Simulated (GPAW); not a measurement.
# 1T-TiO2 monolayer: dipole along the normal against field, fitted and tested on a withheld row

System: 1T-TiO2 monolayer, 2 O and 1 Ti in the cell. Cell as run: a = 2.958, b = 2.958, c = 15.967 Å, angles 90.0, 90.0, 120.0°, 3 atoms. From the study “1T-TiO2 monolayer in an electric field”.

Method: GPAW, PAW setups; layer in a repeated cell with vacuum, relaxation of atoms and in-plane cell; induced dipole against applied field (GPAW 26.7.0). Settings shared by all rows: cutoff 500 eV. The levels nearest the Fermi level on the mesh lie 2.83 eV apart, so the slab is gapped there: the smearing puts the Fermi level inside the gap, and from either face the ionisation energy is the work function plus 1.1 eV. Both are Kohn-Sham levels on the mesh, and semilocal gaps are too small, so the affinity tends to come out too large and the ionisation energy too small. The layer's cell and atoms come from the relaxation; spin-orbit coupling and temperature are left out.

Results; the value marked ? is withheld:

```
field (V/Å)  dipole along the normal (e·Å)
       -0.2                       -0.02547
       -0.1                       -0.01273
      -0.05                       -0.00636
          0                       -0.00023
       0.05                              ?
        0.1                        0.01274
        0.2                        0.02548
        0.3                        0.03822
```

Q: Choose a law, fit it, and give the withheld dipole along the normal (field = 0.05 V/Å).

**Law.** In a weak field the induced dipole is proportional to the field, so the points should lie on a straight line whose intercept is the permanent dipole. In symbols, p = c0 + c1 F, with dipole along the normal in e·Å.

**Fit.** Least squares on 7 rows: the means are 0.0357143 for F and 0.00452143 for the value; the sums about the means are Sxx = 0.183571 and Sxy = 0.0233906. So c1 = Sxy/Sxx = 0.12742 and c0 = 0.00452143 − c1 × 0.0357143 = -2.9280e-5.

```
field (V/Å)  computed        fit  computed − fit
       -0.2  -0.02547  -0.025513        0.000043
       -0.1  -0.01273  -0.012771        0.000041
      -0.05  -0.00636  -0.006400        0.000040
          0  -0.00023  -0.000029       -0.000201
        0.1   0.01274   0.012713        0.000027
        0.2   0.02548   0.025455        0.000025
        0.3   0.03822   0.038197        0.000023
```

The slope, 0.127 e Å²/V, is the response of the cell; times 14.40 eV Å it is a polarisability volume α of 1.83 Å³. Over the cell's area of 7.576 Å², 4πα/A = 3.04 Å, which in a slab model is d (1 − 1/ε).

**Prediction.** At field = 0.05 V/Å the law predicts 0.006342 e·Å. The computed value is 0.00637 e·Å, 0.000028 above the prediction. The row lies between fitted rows, so this is an interpolation. The miss is smaller than the rms residual of the fit, 0.000082.

Wall times in the study that this comes from, which may hold more runs than are used here (GPAW, whole script, PBE, TiO2, 3 atoms, k-mesh 12×12, cutoff 500 eV): 8 runs, 18 to 65 s each, on 1 thread of Arm Neoverse V2, shared host.

[Logs are printed without paths, hosts, clocks, repeated set-up lines and the standing remarks that a program may print on its own settings, such as how far it seeks lower states.]

[Hosts, paths, dates, database ids (printed as entryN), source tags and the programs' standing remarks are cut or masked in the printed files.]
